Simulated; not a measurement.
**NaScSe2 (I-III-VI2 or I-V-VI2 ordering, started on the rocksalt lattice) (I4_1/amd): band gap by G0W0 on PBE**

How far does one-shot GW move the PBE gap of NaScSe2 (I-III-VI2 or I-V-VI2 ordering, started on the rocksalt lattice) (I4_1/amd)?

Program: an electronic-structure code. Level of theory: PBE, then G0W0 on it, plane waves, PAW. Results are calculated unless marked as measured.

The structure was built from a prototype and need not be the compound's stable phase.

**1. The structure**

The structure is tetragonal, space group I4_1/amd (No. 141). Conventional cell: a = 5.893 Å, b = 5.893 Å, c = 11.785 Å, α = 90.00°, β = 90.00°, γ = 90.00°. Na has 6 Se at 2.95 Å nearest. Nearest to Se lie 3 Na at 2.95 Å and 3 Sc at 2.95 Å. Sc has 6 Se at 2.95 Å nearest. It derives from Na1Sc1Se2. Farther neighbours and most contacts between anions are not listed.

The start is a generated structure, not a measured one. The default PAW set here is soft_2. Its files were made with PBE.

**2. Relaxation**

The structure is relaxed first.

This step: DFT, PBE, plane waves, PAW.

The input, input.yaml:

```yaml
crystal:
  lattice:
    - [-2.9462985, 2.9462985, 5.892597]
    - [2.9462985, -2.9462985, 5.892597]
    - [2.9462985, 2.9462985, -5.892597]
  atoms:
    - { symbol: Na, position: [0.75, 0.25, 0.5] }
    - { symbol: Se, position: [0.5, 0.0, 0.5] }
    - { symbol: Na, position: [0.0, 0.0, 0.0] }
    - { symbol: Se, position: [0.75, 0.75, 0.0] }
    - { symbol: Sc, position: [0.25, 0.75, 0.5] }
    - { symbol: Se, position: [0.0, 0.5, 0.5] }
    - { symbol: Sc, position: [0.5, 0.5, 0.0] }
    - { symbol: Se, position: [0.25, 0.25, 0.0] }
kpoints:
  mp_grid: { grid: [6, 6, 6] }
hamiltonian:
  xc: pbe
scf:
  occupations: { method: fermi_dirac, width: 0.02 }
relax:
  f_tol: 0.01
  max_steps: 100
  cell: {}
```

The run is started by

```
dft run input.yaml --threads 4 --pin off --max-ram 17510MiB --backend cpu --events-out ev --progress --plain --runs-dir out
```

Numbers of over 12 decimals in the logs are rounded to 6 here.

The program printed:

```text
Engine: dft, aarch64-unknown-linux-gnu
Pseudopotentials: kind: paw
Pseudopotential: Na, paw, valence charge 9, recommended cutoff 420 eV (normal), Na.paw
Pseudopotential: Se, paw, valence charge 16, recommended cutoff 420 eV (normal), Se.paw
Pseudopotential: Sc, paw, valence charge 11, recommended cutoff 420 eV (normal), Sc.paw
Functional definition: PBE
  parameter kappa = 0.804
  parameter beta = 0.066725
  exchange = pbe_x(kappa = kappa, mu = beta*pi^2/3)
  correlation = pbe_c(beta = beta)
Crystal: 8 atoms, lattice volume = 204.607 Å³
Basis set: ecut = 420 eV, 3931 PW (Γ), exchange–correlation on 100×100×100 points (8 copies of the dense FFT grid, shifted against one another)
Bands: 63, of which v1, the nominal top of the filled ones, is band 52 counted from 1 (51 counted from 0)
Symmetry: 16 space group operations
Space group: I41/amd (ITA 141), of the structure as read, at distance tolerance 5.9e-5 Å
k-points: 30 of 216
Non-local potential: Na, projectors of the file, l = 0: 3, l = 1: 2, l = 2: 1
Non-local potential: Se, projectors of the file, l = 0: 2, l = 1: 2, l = 2: 3, l = 3: 1
Non-local potential: Sc, projectors of the file, l = 0: 3, l = 1: 2, l = 2: 3, l = 3: 1
PAW form: soft (Blöchl's): semilocal exchange-correlation on the pseudo side does not see the compensation charge
PAW one-centre angular grid: Na, 110 points (default); XC on 64 Gauss nodes
PAW one-centre angular grid: Se, 590 points (default); XC on 64 Gauss nodes
PAW one-centre angular grid: Sc, 590 points (default); XC on 64 Gauss nodes
Initial density: superposition of atomic densities (neutral atoms: chi_scale 0, normalization atom), corrected by the library's trained network
Initial wavefunctions: pseudopotential atomic-orbital guess
Functional: x = pbe(κ = 0.804, μ = 0.219515), c = pbe(β = 0.066725)
SCF iter   1: F=—  HF=-29131.769131 eV  |F-HF|=—  |Δ(HF+E_count)|=         —  Δρ=1.18e-3  dr2=2.29e-3  ethr=1.77e-3  ⟨swp⟩=6.6  Hψ=6156  notcnv=0
preconditioner: auto → Resta (q_TF=auto, 2.437 Å⁻¹)  ε∞=6.1  [insulator: Δε(μ)=0.970 eV  Ē_g=6.491 eV  σ=0.020 eV  W_gap=1.00  n_scr=44 (ndim 8)  ℏωp=14.7 eV  f_vac=0.010  D(μ)=0.00/eV (n_scr^D=0)  ε∞_Penn≈6.1]
SCF iter   2: F=—  HF=-29131.770523 eV  |F-HF|=—  |Δ(HF+E_count)|=   1.39e-3  Δρ=6.75e-4  dr2=1.05e-3  ethr=2.20e-6  ⟨swp⟩=2.0  Hψ=3706  notcnv=0  defer=26
SCF iter   3: F=—  HF=-29131.770743 eV  |F-HF|=—  |Δ(HF+E_count)|=   2.20e-4  Δρ=1.40e-4  dr2=3.53e-5  ethr=1.01e-6  ⟨swp⟩=3.0  Hψ=3099  notcnv=0  defer=26
SCF iter   4: F=—  HF=-29131.770739 eV  |F-HF|=—  |Δ(HF+E_count)|=   4.02e-6  Δρ=6.82e-5  dr2=1.03e-5  ethr=3.39e-8  ⟨swp⟩=2.0  Hψ=3219  notcnv=0  defer=26
SCF iter   5: F=—  HF=-29131.770744 eV  |F-HF|=—  |Δ(HF+E_count)|=   5.22e-6  Δρ=2.68e-5  dr2=2.06e-6  ethr=9.92e-9  ⟨swp⟩=2.0  Hψ=2096  notcnv=0  defer=26
SCF iter   6: F=—  HF=-29131.770745 eV  |F-HF|=—  |Δ(HF+E_count)|=   1.08e-6  Δρ=5.53e-6  dr2=1.07e-7  ethr=1.98e-9  ⟨swp⟩=2.0  Hψ=2259  notcnv=0  defer=26
SCF iter   7: F=-29131.770745 eV  HF=-29131.770745 eV  |F-HF|=1.88e-9  |Δ(HF+E_count)|=   1.65e-8  Δρ=1.74e-6  dr2=5.84e-9  ethr=9.62e-11  ⟨swp⟩=4.0  Hψ=5493  notcnv=0
SCF 1 converged in 7 iterations: F = -29131.770745 eV  dr2 = 5.84e-9
  greatest PAW one-centre occupation: 1.000 electrons in one spin orbital (limit 2), on the Se atom at site 7 (counted from 0), in its partial waves of l = 2
relax step   1: F+E_penalty+E_count = -29131.77074526 eV  Δ(F+E_penalty+E_count) = +0.000e0 eV  max|allowed force component| = 1.149e0 eV/Å  Δτ_max = 0.0000 Å  P = -6.365 GPa  Ω = 204.607 Å³  (7 SCF iters, dr2 threshold 1.00e-7 eV, accepted)
[...]
relax step   2: F+E_penalty+E_count = -29132.78513607 eV  Δ(F+E_penalty+E_count) = -1.014e0 eV  max|allowed force component| = 2.995e-2 eV/Å  Δτ_max = 0.1950 Å  P = -0.023 GPa  Ω = 182.653 Å³  energy of the carried Pulay correction = +1.320e-3 eV  (7 SCF iters, dr2 threshold 8.00e-7 eV, accepted)
[...]
relax step   3: F+E_penalty+E_count = -29132.81335257 eV  Δ(F+E_penalty+E_count) = -2.822e-2 eV  max|allowed force component| = 5.688e-2 eV/Å  Δτ_max = 0.0056 Å  P = -0.141 GPa  Ω = 182.672 Å³  energy of the carried Pulay correction = +1.319e-3 eV  (6 SCF iters, dr2 threshold 8.00e-7 eV, accepted)
[...]
relax step   4: F+E_penalty+E_count = -29132.82193448 eV  Δ(F+E_penalty+E_count) = -8.582e-3 eV  max|allowed force component| = 1.935e-2 eV/Å  Δτ_max = 0.0301 Å  P = +0.135 GPa  Ω = 182.812 Å³  energy of the carried Pulay correction = +1.310e-3 eV  (6 SCF iters, dr2 threshold 5.35e-7 eV, accepted)
[...]
relax step   5: F+E_penalty+E_count = -29132.82214073 eV  Δ(F+E_penalty+E_count) = -2.063e-4 eV  max|allowed force component| = 3.146e-4 eV/Å  Δτ_max = 0.0008 Å  P = -0.019 GPa  Ω = 183.262 Å³  energy of the carried Pulay correction = +1.282e-3 eV  (5 SCF iters, dr2 threshold 1.23e-7 eV, accepted)
[...]
relax step   6: F+E_penalty+E_count = -29132.82062756 eV  Δ(F+E_penalty+E_count) = +1.513e-3 eV  max|allowed force component| = 2.085e-4 eV/Å  Δτ_max = 0.0000 Å  P = -0.017 GPa  Ω = 183.262 Å³  stress off target by 1.95e-2 GPa  SCF on the basis re-selected at this cell (its energy is not comparable with the rows above)  (7 SCF iters)
basis re-selected at this cell: Δ(F+E_penalty+E_count) = +1.513e-3 eV, ΔP = +0.002 GPa vs the last step (what re-selecting the basis moved, of the pressure what is left beyond the Pulay correction that the steps carried, after the strain that the cell walked since its last selection, with what the two solves' SCF thresholds leave and, on support functions, any second-order correction that the steps lacked; it is no measure of the basis error at this ecutwfc). The dense FFT grid was sized anew with the basis: this SCF ran on 48×48×48 points, the steps before it on 50×50×50, so part of this shift can come from that change (see relax.cell in the input reference). [rest of the remark cut]
SCF converged after 7 iterations
Free energy (F): -29132.820628 eV
Harris-Foulkes:  -29132.820628 eV  (|F-HF|=3.64e-12)
Internal energy: -29132.820628 eV  (E = F + TS)
E sigma→0 (E₀):  -29132.820628 eV
Fermi energy:    7.631993 eV
--- Per-component energies (eV) ---
  E_band       = -2267.452911
  E_kinetic    = 1242.030069
  E_local      = -13884.478924  (includes V_loc(G=0)·N_el)
  E_nonlocal   = -1995.171668
  E_hartree    = 6278.515589
  E_xc         = -709.007018
  E_vxc        = -758.540153  (∫ρ·V_xc dr)
  E_paw        = -10078.158648  (= ΣΔE_a)
  E_vpaw       = 571.679003  (= ΣTr[D̂ρ^β])
  E_aug_tail   = -0.002417  (compensation charges beyond the density's cutoff)
  E_ewald      = -9986.547610
  E_smearing   = -0.000000  (= −TS)
  E_closure    = -0.000000  (closes the sum)
  Σ components = -29132.820628   (vs F -29132.820628, Δ=0.00e0)
--- Forces (eV/Å), atoms counted from 1 ---
  atom   1  Na     0.00000000    -0.00000000     0.00000000
  atom   2  Se     0.00000000     0.00000000    -0.00020854
  atom   3  Na     0.00000000    -0.00000000     0.00000000
  atom   4  Se     0.00000000     0.00000000    -0.00020854
  atom   5  Sc     0.00000000     0.00000000     0.00000000
  atom   6  Se     0.00000000     0.00000000     0.00020854
  atom   7  Sc     0.00000000     0.00000000     0.00000000
  atom   8  Se     0.00000000    -0.00000000     0.00020854
  max |Σ_I F_I| component: 2.73e-18 eV/Å
--- Stress (GPa, compression-positive) ---
       -0.019466       0.000000      -0.000000
        0.000000      -0.019466      -0.000000
        0.000000       0.000000      -0.011639
  P = ⅓ Tr σ = -0.0169 GPa (-0.169 kbar)
--- Relaxed structure (5 steps of the walk, 5 accepted, 1 SCFs on fresh bases) ---
  F+E_penalty+E_count = -29132.82062756 eV   max|allowed force component| = 2.085e-4 eV/Å   (the final SCF, on the basis selected at the relaxed cell)
  cell:  # Å, volume = 183.2617 Å³
    - [-2.808926, 2.808926, 5.806723]
    - [2.808926, -2.808926, 5.806723]
    - [2.808926, 2.808926, -5.806723]
  atoms:
    - { symbol: Na, position: [0.75, 0.25, 0.5] }
    - { symbol: Se, position: [0.480491, -0.019509, 0.5] }
    - { symbol: Na, position: [1.0855642796655657e-18, 1.0855642796655652e-18, 0] }
    - { symbol: Se, position: [0.730491, 0.730491, 0] }
    - { symbol: Sc, position: [0.25, 0.75, 0.5] }
    - { symbol: Se, position: [0.019509, 0.519509, 0.5] }
    - { symbol: Sc, position: [0.500000, 0.500000, 0] }
    - { symbol: Se, position: [0.269509, 0.269509, 0] }
```

The job ended after 37 s (4 threads of Arm Neoverse V1, shared host; peak memory 0.83 GiB).

The steps of the relaxation:

```
step  energy less that of the first step (eV)  largest force component (eV/Å)  pressure (GPa)  volume (Å³)
   1                                   0.0000                          1.1492           -6.37       204.61
   2                                  -1.0144                          0.0299           -0.02       182.65
   3                                  -1.0426                          0.0569           -0.14       182.67
   4                                  -1.0512                          0.0193            0.13       182.81
   5                                  -1.0514                          0.0003           -0.02       183.26
  6*                                  -1.0499                          0.0002           -0.02       183.26
```

Relaxation steps marked * repeat the geometry before them on a plane-wave basis chosen anew for their cell, so energy and pressure can jump there.

The run keeps the 16 symmetry operations that it works with, so distortions that break them were not tested.

```
conventional cell, symmetrised  before   after   change
                         a (Å)   5.893   5.618   -4.7 %
                         b (Å)   5.893   5.618   -4.7 %
                         c (Å)  11.785  11.613   -1.5 %
              volume (Å³/atom)   25.58   22.91  -10.4 %
```

The atoms that moved most (Å, as changes of fractional coordinates times the final cell):

```
atom     dx     dy      dz  length
 Se4  0.000  0.000  -0.227   0.227
 Se2  0.000  0.000  -0.227   0.227
 Se6  0.000  0.000   0.227   0.227
 Se8  0.000  0.000   0.227   0.227
```

**3. The PBE band structure**

Levels along a band path and on the mesh show where this functional puts the band edges.

The input, input.yaml:

```yaml
crystal:
  lattice:
    - [-2.8089257967, 2.8089257967, 5.8067233058]
    - [2.8089257967, -2.8089257967, 5.8067233058]
    - [2.8089257967, 2.8089257967, -5.8067233058]
  atoms:
    - { symbol: Na, position: [0.75, 0.25, 0.5] }
    - { symbol: Se, position: [0.4804907752, -0.0195092248, 0.5] }
    - { symbol: Na, position: [0.0, 0.0, 0.0] }
    - { symbol: Se, position: [0.7304907752, 0.7304907752, 0.0] }
    - { symbol: Sc, position: [0.25, 0.75, 0.5] }
    - { symbol: Se, position: [0.0195092248, 0.5195092248, 0.5] }
    - { symbol: Sc, position: [0.5, 0.5, 0.0] }
    - { symbol: Se, position: [0.2695092248, 0.2695092248, 0.0] }
kpoints:
  mp_grid: { grid: [6, 6, 6] }
  band_path:
    path:
      - [[0.0, 0.0, 0.0], [0.0, 0.0, 0.5], [0.25, 0.25, 0.25], [0.0, 0.5, 0.0], [0.0, 0.0, 0.0], [0.5, 0.5, -0.5], [0.3125, 0.6875, -0.3125]]
      - [[-0.3125, 0.3125, 0.3125], [0.0, 0.0, 0.0]]
      - [[0.0, 0.0, 0.5], [-0.125, 0.125, 0.5]]
      - [[0.5, 0.5, -0.125], [0.5, 0.5, -0.5]]
    npoints: 10
hamiltonian:
  xc: pbe
scf:
  occupations: { method: fermi_dirac, width: 0.02 }
  n_extra_bands: 6
output:
  eigenvalues: true
  forces: true
  stress: true
  write_density: true
  write_potential: true
  elf: true
  volumetric_format: npy
```

The program printed:

```text
[...]
Crystal: 8 atoms, lattice volume = 183.262 Å³
Basis set: ecut = 420 eV, 3579 PW (Γ), exchange–correlation on 96×96×96 points (8 copies of the dense FFT grid, shifted against one another)
Bands: 58, of which v1, the nominal top of the filled ones, is band 52 counted from 1 (51 counted from 0)
Symmetry: 16 space group operations
[...]
k-points: 30 of 216
[...]
SCF iter   1: F=—  HF=-29132.819637 eV  |F-HF|=—  |Δ(HF+E_count)|=         —  Δρ=1.14e-3  dr2=1.65e-3  ethr=1.77e-3  ⟨swp⟩=5.9  Hψ=5994  notcnv=0
[...]
SCF iter   6: F=-29132.820628 eV  HF=-29132.820628 eV  |F-HF|=9.23e-8  |Δ(HF+E_count)|=   4.95e-7  Δρ=5.83e-6  dr2=6.65e-8  ethr=9.62e-11  ⟨swp⟩=7.9  Hψ=11907  notcnv=0
SCF 1 converged in 6 iterations: F = -29132.820628 eV  dr2 = 6.65e-8
[...]
NSCF: frozen V_eff on 94 k-points
SCF converged after 6 iterations
Free energy (F): -29132.820628 eV
[...]
Internal energy: -29132.820628 eV  (E = F + TS)
E sigma→0 (E₀):  -29132.820628 eV
Fermi energy:    7.632052 eV
[...]
--- Forces (eV/Å), atoms counted from 1 ---
  atom   1  Na    -0.00000000    -0.00000000    -0.00000000
  atom   2  Se    -0.00000000    -0.00000000    -0.00016926
  atom   3  Na     0.00000000     0.00000000     0.00000000
  atom   4  Se    -0.00000000     0.00000000    -0.00016926
  atom   5  Sc     0.00000000     0.00000000    -0.00000000
  atom   6  Se     0.00000000     0.00000000     0.00016926
  atom   7  Sc    -0.00000000    -0.00000000     0.00000000
  atom   8  Se     0.00000000     0.00000000     0.00016926
  max |Σ_I F_I| component: 4.34e-19 eV/Å
--- Stress (GPa, compression-positive) ---
       -0.019349      -0.000000      -0.000000
       -0.000000      -0.019349       0.000000
       -0.000000      -0.000000      -0.011511
  P = ⅓ Tr σ = -0.0167 GPa (-0.167 kbar)
--- Band table (eV; the first three rows and the last of 30) ---
  k-point 0: bands = [... 48 lower, 6.0824, 7.0367, 7.0367, 7.0544, 8.2007, 9.0102, 9.0212, 9.0212, ... 2 higher]
  k-point 1: bands = [... 48 lower, 6.0496, 6.1414, 6.6631, 6.7945, 8.7113, 9.0190, 9.0467, 9.1913, ... 2 higher]
  k-point 2: bands = [... 48 lower, 5.5924, 6.0297, 6.4651, 6.5827, 9.1180, 9.3850, 9.3860, 9.4874, ... 2 higher]
  k-point 29: bands = [... 48 lower, 5.8505, 5.8505, 6.4057, 6.4057, 8.5881, 8.5881, 8.8764, 8.8764, ... 2 higher]
```

Wall time 16 s (4 threads); peak memory 0.94 GiB.

Numbers from this step:

```
pressure             : -0.01674 GPa
filled bands         : 52
gap                  : 1.146 eV
valence top at       : Γ
conduction bottom at : Γ
least direct gap     : 1.146 eV
```

Over mesh and path the gap is 1.146 eV, direct, at k = Γ.

Electronic bands along the path, in eV, zero at the top of the highest nominally filled band:

```
     point  band 49  band 50  band 51  band 52  band 53  band 54  band 55  band 56
         Γ    -0.97    -0.02    -0.02     0.00     1.15     1.96     1.97     1.97
   halfway    -1.52    -0.84    -0.59    -0.50     1.91     2.13     2.15     2.26
         X    -1.49    -1.49    -0.26    -0.26     2.30     2.30     2.65     2.65
   halfway    -1.29    -1.29    -0.29    -0.29     2.33     2.33     2.58     2.58
         P    -1.16    -1.16    -0.33    -0.33     2.39     2.39     2.48     2.48
   halfway    -1.42    -0.75    -0.69    -0.62     1.97     2.30     2.37     2.47
         N    -1.51    -1.03    -0.95    -0.51     1.82     2.15     2.30     2.33
   halfway    -1.25    -1.17    -0.42    -0.27     1.76     1.90     2.03     2.23
         Γ    -0.97    -0.02    -0.02     0.00     1.15     1.96     1.97     1.97
   halfway    -0.93    -0.82    -0.36    -0.36     1.26     1.83     2.00     2.00
         M    -1.20    -1.20    -0.65    -0.65     1.53     1.53     1.82     1.82
   halfway    -1.14    -0.94    -0.86    -0.79     1.48     1.71     1.85     2.11
         S    -1.08    -0.98    -0.95    -0.93     1.55     2.10     2.27     2.42
jump to S0    -1.08    -0.98    -0.95    -0.93     1.55     2.10     2.27     2.42
   halfway    -1.26    -1.20    -0.44    -0.40     1.78     2.08     2.22     2.23
         Γ    -0.97    -0.02    -0.02     0.00     1.15     1.96     1.97     1.97
 jump to X    -1.49    -1.49    -0.26    -0.26     2.30     2.30     2.65     2.65
   halfway    -1.48    -1.48    -0.30    -0.30     2.26     2.26     2.62     2.62
         R    -1.44    -1.44    -0.39    -0.39     2.14     2.14     2.54     2.54
 jump to G    -1.44    -1.44    -0.39    -0.39     2.14     2.14     2.54     2.54
   halfway    -1.14    -1.14    -0.71    -0.71     1.67     1.67     2.05     2.05
         M    -1.20    -1.20    -0.65    -0.65     1.53     1.53     1.82     1.82
```

Valence density in the ac plane of the conventional cell at fractional y = 0.000, with atoms of Na and Se and Sc within 0.2 Å of it. It is the smooth field of the valence electrons, not physical close to the nuclei.

Ten steps, logarithmic in the rise over the least value, from '0' (0 e/Å³) to '9' (32 e/Å³), each cell a mean:
```
7510013564210037
2100001111100001
0000000000000000
0000000000000000
2210001342000112
8521004786100147
9731003775101258
6421000121000135
2110000000000012
1100000000000001
4310011222100024
6531124785210146
6521125997311146
3200013554210013
1100001221100001
2210000111000112
7521002443101137
9731114665311258
6421014665201135
1110001332000011
0000000111000000
0000011222100000
4200013675210013
8610125997310047
```
Columns run along a (5.6 Å), rows up along c (11.6 Å), edges of the conventional cell, whose origin can differ from the input's. Atoms in or near the plane, at fractional coordinates: Na at (0.50, 0.75), Se at (0.50, 0.48), Na at (0.00, 0.00), Se at (0.00, 0.73), Sc at (0.50, 0.25), Se at (0.50, 0.02), Sc at (0.00, 0.50), Se at (0.00, 0.27).

Electrostatic potential energy in the ac plane of the conventional cell at fractional y = 0.000, with atoms of Na and Se and Sc within 0.2 Å of it. With pseudopotentials it is smooth inside the atoms' cores, unlike the true potential.

Ten even steps from '_' (-54 eV) to '@' (11 eV), each cell a mean:
```
..==%%@@@@%%****##**##@@@@@@##::
%%%%@@@@@@@@@@%%%%%%@@@@@@@@@@%%
@@@@@@@@@@@@@@@@@@@@@@@@@@@@@@@@
@@@@@@@@@@@@@@@@@@@@@@@@@@@@@@@@
####@@@@@@@@%%****##@@@@@@@@%%##
######@@@@@@**____--%%@@@@%%**##
%%##**@@@@@@##::..==%%@@@@##**%%
##**%%@@@@@@@@%%%%%%@@@@@@%%##**
%%%%@@@@@@@@@@@@@@@@@@@@@@@@@@%%
%%%%@@@@@@@@@@@@@@@@@@@@@@@@@@%%
==++##@@@@@@%%######@@@@@@%%**==
__..**%%@@%%**########@@@@##--__
__::**%%@@##**%%%%##**%%@@##==..
**##%%@@@@%%##**##**##@@@@%%##**
%%@@@@@@@@@@@@%%%%%%@@@@@@@@@@@@
##%%@@@@@@@@@@%%%%%%@@@@@@@@%%##
##**##@@@@%%**==--++##@@@@%%**##
%%##**%%@@##--____..**%%@@##**%%
##**##@@@@##==..__::**%%@@%%####
%%%%@@@@@@%%##****##%%@@@@@@@@%%
@@@@@@@@@@@@@@%%%%@@@@@@@@@@@@@@
@@@@@@@@@@@@%%####%%@@@@@@@@@@@@
**##@@@@@@%%**####**##@@@@@@%%**
__--%%@@@@##**%%%%##**@@@@@@**__
```
Columns run along a (5.6 Å; values clipped at the 3rd and 97th percentile), rows up along c (11.6 Å), edges of the conventional cell, whose origin can differ from the input's. Atoms in or near the plane, at fractional coordinates: Na at (0.50, 0.75), Se at (0.50, 0.48), Na at (0.00, 0.00), Se at (0.00, 0.73), Sc at (0.50, 0.25), Se at (0.50, 0.02), Sc at (0.00, 0.50), Se at (0.00, 0.27).

[end of part 1 of 2]

[Paths, hosts, dates, memory and timing lines, banners, echoed tables and standing remarks are left out of the program output.]

[Logs are printed without paths, hosts, clocks, repeated set-up lines and the standing remarks that a program may print on its own settings, such as how far it seeks lower states.]

[Runs of the session that timed out or met a known fault of the program may be left out.]

[Cells called generated may have been cut or substituted from an entry of the Crystallography Open Database or the Materials Project.]

[Hosts, paths, dates, database ids (printed as entryN), source tags and the programs' standing remarks are cut or masked in the printed files.]

[Where an RPA ε∞ is given, it is that of the G0W0 mesh and is not shown converged in it. Names of k-points follow the symmetry that the program found, which can be lower than the space group named. Band edges on a path are those of the sampled points; other points can move an edge, and change direct to indirect where valleys lie close.]

[Hybrid gaps are those of their k-mesh and are not shown converged in it.]
